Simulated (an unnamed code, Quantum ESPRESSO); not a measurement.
# Screening and band shifts of honeycomb GaAs, 1 layer, part 3 of 6

Wanted: polarisability and gap of honeycomb GaAs, 1 layer against a perpendicular field.

Quantum ESPRESSO 7.5; plane-wave DFT, LDA, GBRV ultrasoft pseudopotentials; geometry and cross-check by the unnamed code with PAW datasets.

So far. Step 3 (Self-consistent run: no field): The run needed 13 iterations to bring the estimated error under 1e-09 Ry; the largest force on any atom, held or free, is 0.20 eV/Å. Step 4 (Electrostatic potential): The vacuum is flat to 0.1 meV/Å, so its level is well defined. Inside the slab the curve depends on the local part of the pseudopotentials; only the vacuum level has a meaning of its own.

## (5) Bands along a path: no field

A bands run reads the converged density and follows the path given under K_POINTS.

Contents of f0.bands.in:

```
&control
  prefix = 'f0.bands'
  outdir = './out'
  pseudo_dir = './pseudo'
  calculation = 'bands'
  tefield = .true.
  dipfield = .true.
/
&system
  ibrav = 0
  nat = 2
  ntyp = 2
  ecutwfc = 40
  ecutrho = 200
  occupations = 'smearing'
  smearing = 'fd'
  degauss = 0.004
  edir = 3
  emaxpos = 0.97
  eopreg = 0.04
  eamp = 0.0
  nbnd = 18
/
&electrons
  conv_thr = 1e-07
  mixing_beta = 0.4
  electron_maxstep = 120
  mixing_mode = 'local-TF'
/
ATOMIC_SPECIES
  As  74.9216  as_lda_v1.uspp.F.UPF
  Ga  69.7230  ga_lda_v1.4.uspp.F.UPF
CELL_PARAMETERS angstrom
  4.04654151092871 0.00000000000000 -0.00000000000000
  -2.02327075546435 3.50440774593253 0.00000000000000
  -0.00000000000000 0.00000000000000 17.58000000000000
ATOMIC_POSITIONS crystal
  As  0.666666666667 0.333333333333 0.483513096955
  Ga  0.333333333333 0.666666666667 0.516486903045
K_POINTS crystal_b
4
  0.0000000000 0.0000000000 0.0000000000 14
  0.5000000000 0.0000000000 0.0000000000 14
  0.3333333333 0.3333333333 0.0000000000 14
  0.0000000000 0.0000000000 0.0000000000 1
```

On the command line:

```bash
$ cp -r out/f0.save out/f0.bands.save
$ cp out/f0.xml out/f0.bands.xml
$ OMP_NUM_THREADS=1 mpirun -n 4 pw.x -nk 4 -in f0.bands.in > f0.bands.out
```

Output:

```text
[banner, memory and clock lines left out]
Program PWSCF v.7.5 starts

          URL

     Presently no symmetry can be used with electric field

     Atomic positions and unit cell read from directory:
     ./out/f0.bands.save/

     G-vector sticks info

     bravais-lattice index     =            0
     lattice parameter (alat)  =       7.6469  a.u.
     unit-cell volume          =    1682.3413 (a.u.)^3
     number of atoms/cell      =            2
     number of atomic types    =            2
     number of electrons       =        24.00
     number of Kohn-Sham states=           18
     kinetic-energy cutoff     =      40.0000  Ry
     charge density cutoff     =     200.0000  Ry
     Exchange-correlation=  SLA  PZ   NOGX NOGC
                           (   1   1   0   0   0   0   0)

     celldm(1)=   7.646855  celldm(2)=   0.000000  celldm(3)=   0.000000
     celldm(4)=   0.000000  celldm(5)=   0.000000  celldm(6)=   0.000000

     crystal axes: (cart. coord. in units of alat)
               a(1) = (   1.000000   0.000000  -0.000000 )
               a(2) = (  -0.500000   0.866025   0.000000 )
               a(3) = (  -0.000000   0.000000   4.344451 )

     reciprocal axes: (cart. coord. in units 2 pi/alat)
               b(1) = (  1.000000  0.577350  0.000000 )
               b(2) = ( -0.000000  1.154701 -0.000000 )
               b(3) = (  0.000000  0.000000  0.230179 )

     PseudoPot. # 1 for As read from file:
     ./pseudo/as_lda_v1.uspp.F.UPF
     Pseudo is Ultrasoft + core correction, Zval =  5.0
     Generated by new atomic code, or converted to UPF format
     Using radial grid of  875 points,  6 beta functions with:
                l(1) =   0
                l(2) =   0
                l(3) =   1
                l(4) =   1
                l(5) =   2
                l(6) =   2
     Q(r) pseudized with  8 coefficients,  rinner =    1.300   1.300   1.300
                                                       1.300   1.300

     PseudoPot. # 2 for Ga read from file:
     ./pseudo/ga_lda_v1.4.uspp.F.UPF
     Pseudo is Ultrasoft + core correction, Zval = 19.0
     Generated by new atomic code, or converted to UPF format
     Using radial grid of  871 points,  6 beta functions with:
                l(1) =   0
                l(2) =   0
                l(3) =   1
                l(4) =   1
                l(5) =   2
                l(6) =   2
     Q(r) pseudized with  8 coefficients,  rinner =    1.250   1.250   1.250
                                                       1.250   1.250

     atomic species   valence    mass     pseudopotential
     As                5.00    74.92160     As( 1.00)
     Ga               19.00    69.72300     Ga( 1.00)

     No symmetry found

   Cartesian axes

     site n.     atom                  positions (alat units)
         1        As     tau(   1) = (   0.5000000   0.2886751   2.1005988  )
         2        Ga     tau(   2) = (  -0.0000000   0.5773503   2.2438519  )

     number of k points=    43  Fermi-Dirac smearing, width (Ry)=  0.0040
                       cart. coord. in units 2pi/alat
        k(    1) = (   0.0000000   0.0000000   0.0000000), wk =   0.0465116
        k(    2) = (   0.0357143   0.0206197   0.0000000), wk =   0.0465116
        k(    3) = (   0.0714286   0.0412393   0.0000000), wk =   0.0465116
        k(    4) = (   0.1071429   0.0618590   0.0000000), wk =   0.0465116
        k(    5) = (   0.1428571   0.0824786   0.0000000), wk =   0.0465116
        k(    6) = (   0.1785714   0.1030983   0.0000000), wk =   0.0465116
        k(    7) = (   0.2142857   0.1237179   0.0000000), wk =   0.0465116
        k(    8) = (   0.2500000   0.1443376   0.0000000), wk =   0.0465116
        k(    9) = (   0.2857143   0.1649572   0.0000000), wk =   0.0465116
        k(   10) = (   0.3214286   0.1855769   0.0000000), wk =   0.0465116
        k(   11) = (   0.3571429   0.2061965   0.0000000), wk =   0.0465116
        k(   12) = (   0.3928571   0.2268162   0.0000000), wk =   0.0465116
        k(   13) = (   0.4285714   0.2474358   0.0000000), wk =   0.0465116
        k(   14) = (   0.4642857   0.2680555   0.0000000), wk =   0.0465116
        k(   15) = (   0.5000000   0.2886751   0.0000000), wk =   0.0465116
        k(   16) = (   0.4880952   0.3092948   0.0000000), wk =   0.0465116
        k(   17) = (   0.4761905   0.3299144   0.0000000), wk =   0.0465116
        k(   18) = (   0.4642857   0.3505341   0.0000000), wk =   0.0465116
        k(   19) = (   0.4523810   0.3711537   0.0000000), wk =   0.0465116
        k(   20) = (   0.4404762   0.3917734   0.0000000), wk =   0.0465116
        k(   21) = (   0.4285714   0.4123930   0.0000000), wk =   0.0465116
        k(   22) = (   0.4166667   0.4330127   0.0000000), wk =   0.0465116
        k(   23) = (   0.4047619   0.4536324   0.0000000), wk =   0.0465116
        k(   24) = (   0.3928571   0.4742520   0.0000000), wk =   0.0465116
        k(   25) = (   0.3809524   0.4948717   0.0000000), wk =   0.0465116
        k(   26) = (   0.3690476   0.5154913   0.0000000), wk =   0.0465116
        k(   27) = (   0.3571429   0.5361110   0.0000000), wk =   0.0465116
        k(   28) = (   0.3452381   0.5567306   0.0000000), wk =   0.0465116
        k(   29) = (   0.3333333   0.5773503   0.0000000), wk =   0.0465116
        k(   30) = (   0.3095238   0.5361110   0.0000000), wk =   0.0465116
        k(   31) = (   0.2857143   0.4948717   0.0000000), wk =   0.0465116
        k(   32) = (   0.2619048   0.4536324   0.0000000), wk =   0.0465116
        k(   33) = (   0.2380952   0.4123930   0.0000000), wk =   0.0465116
        k(   34) = (   0.2142857   0.3711537   0.0000000), wk =   0.0465116
        k(   35) = (   0.1904762   0.3299144   0.0000000), wk =   0.0465116
        k(   36) = (   0.1666667   0.2886751   0.0000000), wk =   0.0465116
        k(   37) = (   0.1428571   0.2474358   0.0000000), wk =   0.0465116
        k(   38) = (   0.1190476   0.2061965   0.0000000), wk =   0.0465116
        k(   39) = (   0.0952381   0.1649572   0.0000000), wk =   0.0465116
        k(   40) = (   0.0714286   0.1237179   0.0000000), wk =   0.0465116
        k(   41) = (   0.0476190   0.0824786   0.0000000), wk =   0.0465116
        k(   42) = (   0.0238095   0.0412393   0.0000000), wk =   0.0465116
        k(   43) = (   0.0000000   0.0000000   0.0000000), wk =   0.0465116

     Dense  grid:    80369 G-vectors     FFT dimensions: (  36,  36, 150)

     Smooth grid:    57613 G-vectors     FFT dimensions: (  32,  32, 135)

     The potential is recalculated from file :
     ./out/f0.bands.save/charge-density

     negative rho (up, down):  4.102E-04 0.000E+00

     Adding external electric field

[...]
3.2453   3.7683

          k = 0.3214 0.1856 0.0000 (  7177 PWs)   bands (ev):

   -96.9235 -96.8273 -96.8273 -17.7834 -17.7117 -17.6990 -17.6629 -17.6438
   -13.6006  -8.1204  -4.5293  -4.4272  -1.1041  -0.1146   2.1796   3.1575
     3.5031   4.2774

          k = 0.3571 0.2062 0.0000 (  7170 PWs)   bands (ev):

   -96.9235 -96.8273 -96.8273 -17.7853 -17.7106 -17.6980 -17.6636 -17.6415
   -13.4421  -8.4900  -4.6374  -4.2580  -1.2393  -0.2976   2.3374   3.4382
     3.7710   4.5526

          k = 0.3929 0.2268 0.0000 (  7190 PWs)   bands (ev):

   -96.9235 -96.8274 -96.8274 -17.7870 -17.7096 -17.6972 -17.6641 -17.6395
   -13.2946  -8.8051  -4.7240  -4.0910  -1.3742  -0.4700   2.5398   3.7257
     4.0452   4.6887

          k = 0.4286 0.2474 0.0000 (  7176 PWs)   bands (ev):

   -96.9235 -96.8274 -96.8273 -17.7883 -17.7087 -17.6967 -17.6645 -17.6379
   -13.1717  -9.0491  -4.7870  -3.9443  -1.4966  -0.6067   2.7679   3.9575
     4.2950   4.6661

          k = 0.4643 0.2681 0.0000 (  7182 PWs)   bands (ev):

   -96.9235 -96.8274 -96.8274 -17.7892 -17.7082 -17.6964 -17.6647 -17.6369
   -13.0890  -9.2052  -4.8253  -3.8407  -1.5863  -0.6927   2.9815   3.9728
     4.5285   4.7935

          k = 0.5000 0.2887 0.0000 (  7174 PWs)   bands (ev):

   -96.9234 -96.8274 -96.8273 -17.7895 -17.7080 -17.6963 -17.6648 -17.6366
   -13.0596  -9.2590  -4.8381  -3.8028  -1.6199  -0.7218   3.0834   3.9128
     4.6650   4.8418

          k = 0.4881 0.3093 0.0000 (  7180 PWs)   bands (ev):

   -96.9235 -96.8274 -96.8274 -17.7894 -17.7081 -17.6963 -17.6648 -17.6367
   -13.0571  -9.2584  -4.8730  -3.7920  -1.6067  -0.6925   3.0817   3.9169
     4.5350   4.9174

          k = 0.4762 0.3299 0.0000 (  7184 PWs)   bands (ev):

   -96.9235 -96.8274 -96.8274 -17.7891 -17.7081 -17.6965 -17.6647 -17.6369
   -13.0495  -9.2565  -4.9700  -3.7634  -1.5734  -0.6026   3.0751   3.9291
     4.3332   4.9476

          k = 0.4643 0.3505 0.0000 (  7188 PWs)   bands (ev):

   -96.9235 -96.8274 -96.8274 -17.7885 -17.7082 -17.6966 -17.6645 -17.6372
   -13.0372  -9.2538  -5.1118  -3.7245  -1.5331  -0.4487   3.0584   3.9490
     4.1335   4.9746

          k = 0.4524 0.3712 0.0000 (  7172 PWs)   bands (ev):

   -96.9235 -96.8274 -96.8273 -17.7878 -17.7083 -17.6969 -17.6643 -17.6377
   -13.0203  -9.2506  -5.2808  -3.6809  -1.4973  -0.2321   3.0226   3.9605
     3.9763   5.0103

          k = 0.4405 0.3918 0.0000 (  7180 PWs)   bands (ev):

   -96.9235 -96.8274 -96.8274 -17.7869 -17.7085 -17.6971 -17.6641 -17.6382
   -12.9994  -9.2477  -5.4623  -3.6349  -1.4713   0.0396   2.9568   3.8334
     4.0102   5.0553

          k = 0.4286 0.4124 0.0000 (  7184 PWs)   bands (ev):

   -96.9235 -96.8274 -96.8274 -17.7860 -17.7086 -17.6974 -17.6638 -17.6388
   -12.9752  -9.2457  -5.6453  -3.5874  -1.4558   0.3555   2.8572   3.7619
     4.0494   5.1085

          k = 0.4167 0.4330 0.0000 (  7178 PWs)   bands (ev):

   -96.9235 -96.8274 -96.8274 -17.7850 -17.7088 -17.6977 -17.6635 -17.6395
   -12.9483  -9.2455  -5.8213  -3.5386  -1.4498   0.7047   2.7342   3.7400
     4.0919   5.1637

          k = 0.4048 0.4536 0.0000 (  7184 PWs)   bands (ev):

   -96.9235 -96.8274 -96.8274 -17.7841 -17.7089 -17.6979 -17.6632 -17.6401
   -12.9200  -9.2479  -5.9835  -3.4893  -1.4522   1.0763   2.6058   3.7529
     4.1346   5.1685

          k = 0.3929 0.4743 0.0000 (  7188 PWs)   bands (ev):

   -96.9235 -96.8274 -96.8274 -17.7833 -17.7090 -17.6981 -17.6629 -17.6408
   -12.8913  -9.2532  -6.1269  -3.4404  -1.4618   1.4574   2.4906   3.7854
     4.1736   5.0643

          k = 0.3810 0.4949 0.0000 (  7184 PWs)   bands (ev):

   -96.9235 -96.8274 -96.8274 -17.7826 -17.7090 -17.6983 -17.6627 -17.6413
   -12.8637  -9.2616  -6.2474  -3.3935  -1.4771   1.8208   2.4152   3.8215
     4.2059   4.9376

          k = 0.3690 0.5155 0.0000 (  7164 PWs)   bands (ev):

   -96.9234 -96.8274 -96.8274 -17.7820 -17.7090 -17.6985 -17.6624 -17.6418
   -12.8389  -9.2721  -6.3422  -3.3510  -1.4959   2.0644   2.4735   3.8399
     4.2386   4.8346

          k = 0.3571 0.5361 0.0000 (  7166 PWs)   bands (ev):

   -96.9235 -96.8274 -96.8274 -17.7816 -17.7090 -17.6986 -17.6622 -17.6421
   -12.8188  -9.2832  -6.4099  -3.3160  -1.5150   2.1008   2.7287   3.8256
     4.2924   4.7550

          k = 0.3452 0.5567 0.0000 (  7164 PWs)   bands (ev):

   -96.9234 -96.8274 -96.8274 -17.7814 -17.7090 -17.6987 -17.6621 -17.6423
   -12.8053  -9.2923  -6.4499  -3.2921  -1.5301   2.0851   2.9693   3.8065
     4.3702   4.6640

          k = 0.3333 0.5774 0.0000 (  7152 PWs)   bands (ev):

   -96.9234 -96.8273 -96.8273 -17.7814 -17.7090 -17.6987 -17.6621 -17.6423
   -12.8004  -9.2961  -6.4630  -3.2833  -1.5363   2.0771   3.0569   3.8158
     4.4065   4.6272

          k = 0.3095 0.5361 0.0000 (  7180 PWs)   bands (ev):

   -96.9235 -96.8274 -96.8274 -17.7816 -17.7091 -17.6986 -17.6622 -17.6422
   -12.8231  -9.2733  -6.4145  -3.3237  -1.5032   2.1087   2.8657   3.5966
     4.3462   4.6170

          k = 0.2857 0.4949 0.0000 (  7168 PWs)   bands (ev):

   -96.9234 -96.8274 -96.8274 -17.7819 -17.7095 -17.6984 -17.6625 -17.6418
   -12.8958  -9.1879  -6.2806  -3.4465  -1.3939   2.1507   2.5896   3.1924
     3.9904   4.8878

          k = 0.2619 0.4536 0.0000 (  7196 PWs)   bands (ev):

   -96.9235 -96.8275 -96.8274 -17.7821 -17.7103 -17.6981 -17.6627 -17.6417
   -13.0172  -9.0241  -6.0791  -3.6340  -1.2153   1.9938   2.4651   2.8921
     3.6154   4.5287

          k = 0.2381 0.4124 0.0000 (  7176 PWs)   bands (ev):

   -96.9234 -96.8274 -96.8274 -17.7820 -17.7114 -17.6980 -17.6628 -17.6421
   -13.1772  -8.7795  -5.8260  -3.8578  -0.9920   1.6904   2.2226   2.9521
     3.2694   4.1229

          k = 0.2143 0.3712 0.0000 (  7176 PWs)   bands (ev):

   -96.9234 -96.8274 -96.8274 -17.7816 -17.7125 -17.6983 -17.6627 -17.6432
   -13.3607  -8.4608  -5.5350  -4.0927  -0.7544   1.3812   1.9079   2.9638
     3.1598   3.7897

          k = 0.1905 0.3299 0.0000 (  7184 PWs)   bands (ev):

   -96.9235 -96.8274 -96.8273 -17.7808 -17.7135 -17.6989 -17.6623 -17.6449
   -13.5532  -8.0790  -5.2191  -4.3196  -0.5395   1.0982   1.6292   2.7255
     3.1823   3.5875

          k = 0.1667 0.2887 0.0000 (  7178 PWs)   bands (ev):

   -96.9235 -96.8274 -96.8273 -17.7800 -17.7142 -17.7001 -17.6616 -17.6470
   -13.7425  -7.6471  -4.8913  -4.5233  -0.3963   0.8575   1.4133   2.5522
     2.9730   3.3667

          k = 0.1429 0.2474 0.0000 (  7193 PWs)   bands (ev):

   -96.9235 -96.8274 -96.8273 -17.7792 -17.7146 -17.7018 -17.6608 -17.6492
   -13.9194  -7.1816  -4.6893  -4.5645  -0.3799   0.6702   1.2792   2.4369
     2.7463   3.1707

          k = 0.1190 0.2062 0.0000 (  7197 PWs)   bands (ev):

   -96.9235 -96.8274 -96.8273 -17.7789 -17.7144 -17.7038 -17.6598 -17.6514
   -14.0772  -6.7096  -4.7913  -4.2560  -0.5147   0.5274   1.2369   2.3399
     2.5614   3.0519

          k = 0.0952 0.1650 0.0000 (  7203 PWs)   bands (ev):

   -96.9235 -96.8275 -96.8273 -17.7789 -17.7138 -17.7060 -17.6588 -17.6532
   -14.2111  -6.2846  -4.7827  -3.9800  -0.7809   0.4069   1.2757   2.2242
     2.4234   2.7920

          k = 0.0714 0.1237 0.0000 (  7205 PWs)   bands (ev):

   -96.9235 -96.8275 -96.8273 -17.7794 -17.7130 -17.7081 -17.6579 -17.6547
   -14.3181  -5.9919  -4.5866  -3.7514  -1.1545   0.3023   1.3724   2.1063
     2.3054   2.3184

          k = 0.0476 0.0825 0.0000 (  7215 PWs)   bands (ev):

   -96.9235 -96.8275 -96.8274 -17.7801 -17.7121 -17.7097 -17.6572 -17.6558
   -14.3958  -5.8606  -4.1922  -3.5816  -1.6126   0.2197   1.4985   1.9337
     2.0305   2.2300

          k = 0.0238 0.0412 0.0000 (  7243 PWs)   bands (ev):

   -96.9235 -96.8275 -96.8275 -17.7806 -17.7114 -17.7108 -17.6567 -17.6564
   -14.4429  -5.8204  -3.7193  -3.4777  -2.0953   0.1668   1.6118   1.7277
     1.9676   2.1747

          k = 0.0000 0.0000 0.0000 (  7249 PWs)   bands (ev):

   -96.9235 -96.8275 -96.8275 -17.7808 -17.7112 -17.7112 -17.6566 -17.6566
   -14.4587  -5.8127  -3.4429  -3.4429  -2.3717   0.1486   1.6590   1.6590
     1.9478   2.1549

     XML data file, pseudopotentials, collected wavefunctions

[key lines of the parts left out:]
Dipole field          0.0008 Ry au,
```

Hardware: 4 MPI ranks of Arm Neoverse V2, shared host.

This step gave:

```
gap by band count : 0.9116 eV
```

Band numbers count within the set of bands kept for display. The electronic bands at the labelled points (eV, zero at the highest filled level of the SCF mesh; v1 is the highest filled band, c1 the lowest empty one):

| point | v3 | v2 | v1 | c1 | c2 | c3 | c4 |
| --- | --- | --- | --- | --- | --- | --- | --- |
| Γ | -2.53 | -0.16 | -0.16 | 0.91 | 3.43 | 4.94 | 4.94 |
| halfway | -3.99 | -1.43 | -0.98 | 2.40 | 3.46 | 5.28 | 5.93 |
| M | -5.98 | -1.55 | -0.52 | 1.66 | 2.56 | 6.37 | 7.20 |
| halfway | -5.96 | -2.54 | -0.26 | 1.83 | 3.99 | 6.02 | 7.02 |
| K | -6.01 | -3.18 | 0.00 | 1.75 | 5.36 | 6.34 | 7.10 |
| halfway | -4.36 | -1.61 | -1.24 | 2.89 | 4.14 | 4.70 | 5.84 |
| Γ | -2.53 | -0.16 | -0.16 | 0.91 | 3.43 | 4.94 | 4.94 |

The electronic bands as a text plot (rows in eV, shown from -6.0 to 5.4 only):

```
    5.2 |+++++   ++++                 +++++++++++++        ++++++
    4.7 |++++++++                    +           ++++++++++++++++
    4.2 |                           +              +++
    3.8 |    ++++++               ++                  +++++++
    3.3 |++++      ++++          +                           ++++
    2.8 |              ++++++ +++                  ++++++
    2.3 |     +++++++++      +                 ++++      ++++
    1.9 |    +         ++++++++++++++++++++++++              +
    1.4 |  ++                                                 ++
    0.9 |++                                                     +
    0.4 |
    0.0 |****                      ***********                ***
   -0.5 | *  ****         *********           ***        *******
   -1.0 |  ***   *********                       *****  *    *
   -1.5 |     ******************                    *********
   -2.0 |                       **                 *
   -2.4 |*****                    **           ****          ****
   -2.9 |     **                    ****  *****          ****
   -3.4 |       ***                     **              *
   -3.9 |          *                                  **
   -4.3 |           *                               **
   -4.8 |            **                            *
   -5.3 |              ***                     ****
   -5.8 |                 *********************
         Γ                   M           K                      Γ
```

Along this path the valence top lies at K and the conduction bottom at Γ.

[end of part 3 of 6]

[Logs are printed without paths, hosts, clocks, repeated set-up lines and the standing remarks that a program may print on its own settings, such as how far it seeks lower states.]

[Hosts, paths, dates, database ids (printed as entryN), source tags and the programs' standing remarks are cut or masked in the printed files.]

[Maps of the electrostatic potential energy from the unnamed code leave out the sawtooth potential of an applied field or a dipole correction, so their vacuum need not be flat; planar profiles and work functions include it.]
